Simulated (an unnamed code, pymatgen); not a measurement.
# What cell gives these lines?

The list is the powder pattern of one crystalline phase, taken with neutrons of λ = 1.622 Å. Its formula is CrMoPN.

The pattern is calculated, not measured: kinematic powder neutron diffraction, constant wavelength, bound coherent scattering lengths of natural elements, Lorentz factor 1/(sin² θ cos θ), nuclear scattering alone (pymatgen; no thermal factor). Listed are lines of intensity 0.5 or more between 5° and 65°.

2θ in degrees (relative intensity): 15.591 (40), 22.865 (12), 31.481 (6.4), 33.604 (6.1), 35.803 (45), 37.242 (2.7), 40.745 (61), 46.448 (2.9), 46.709 (11), 48.004 (14), 48.023 (4.0), 49.667 (10), 50.781 (100), 51.167 (10), 58.540 (16), 59.666 (28), 59.886 (9.3), 61.523 (36), 62.403 (23), 64.951 (14)

**Task.** Index the lines, give the cell and say what the absences tell of the space group.

The lines index on orthorhombic axes, where 1/d² = h²/a² + k²/b² + l²/c². Least squares over the listed lines gives 1/a² = 0.124523, 1/b² = 0.027973 and 1/c² = 0.031760 Å⁻².

| 2θ (°) | 1/d² obs | hkl | 1/d² calc |
| --- | --- | --- | --- |
| 15.591 | 0.02797 | 010 | 0.02797 |
| 22.865 | 0.05973 | 011 | 0.05973 |
| 31.481 | 0.11189 | 020 | 0.11189 |
| 33.604 | 0.12704 | 002 | 0.12704 |
| 35.803 | 0.14365 | 021 | 0.14365 |
| 37.242 | 0.15502 | 012 | 0.15501 |
| 40.745 | 0.18426 | 111 | 0.18426 |
| 46.448 | 0.23641 | 120 | 0.23641 |
| 46.709 | 0.23893 | 022 | 0.23893 |
| 48.004 | 0.25157 | 102 | 0.25156 |
| 48.023 | 0.25175 | 030 | 0.25175 |
| 49.667 | 0.26818 | 121 | 0.26817 |
| 50.781 | 0.27954 | 112 | 0.27954 |
| 51.167 | 0.28351 | 031 | 0.28351 |
| 58.540 | 0.36345 | 122 | 0.36345 |
| 59.666 | 0.37627 | 130 | 0.37628 |
| 59.886 | 0.37879 | 032 | 0.37879 |
| 61.523 | 0.39773 | 023 | 0.39773 |
| 62.403 | 0.40804 | 131 | 0.40804 |
| 64.951 | 0.43834 | 113 | 0.43834 |

Cell: a = 2.8338 Å, b = 5.9791 Å, c = 5.6112 Å; volume 95.1 Å³. The axes may be named in another order, which changes the symbols below.

In the true structure no condition holds for general hkl: the lattice is primitive. Further conditions: h0l: l=2n (conditions on zones mark glide planes, those on rows screw axes). Absences alone leave Pmc2_1, P2cm and Pmcm; intensities must choose among them.

In the model, 2 formula units of CrMoPN fill the cell, 11.9 Å³ a site, density 6.74 g/cm³.

The pattern was computed from this structure, CrMoPN, Pmc2_1 (no. 26):

```
site  atom    x       y       z
  2a    Mo    0  0.9826  0.9741
  2b    Cr  1/2  0.6130  0.0530
  2a     P    0  0.3512  0.2235
  2b     N  1/2  0.1214  0.7302
```

The structure is made up (other elements in a known structure type) and was relaxed with DFT (PBEsol) in that symmetry; it need not be stable.

What the underlying runs cost (CrMoPN), all on 4 threads of Arm Neoverse V2, shared host:

| program | run | level | atoms | k-mesh | cutoff | wall time |
| --- | --- | --- | --- | --- | --- | --- |
| pymatgen | neutron powder pattern | – | – | – | – | 1.1 s |
| unnamed code | cell relaxation | PBEsol, spin-polarised | 8 | 9×5×5 | 420 eV | 2.8 min |

[Logs are printed without paths, hosts, clocks, repeated set-up lines and the standing remarks that a program may print on its own settings, such as how far it seeks lower states.]

[A formula made up here can match a known compound.]
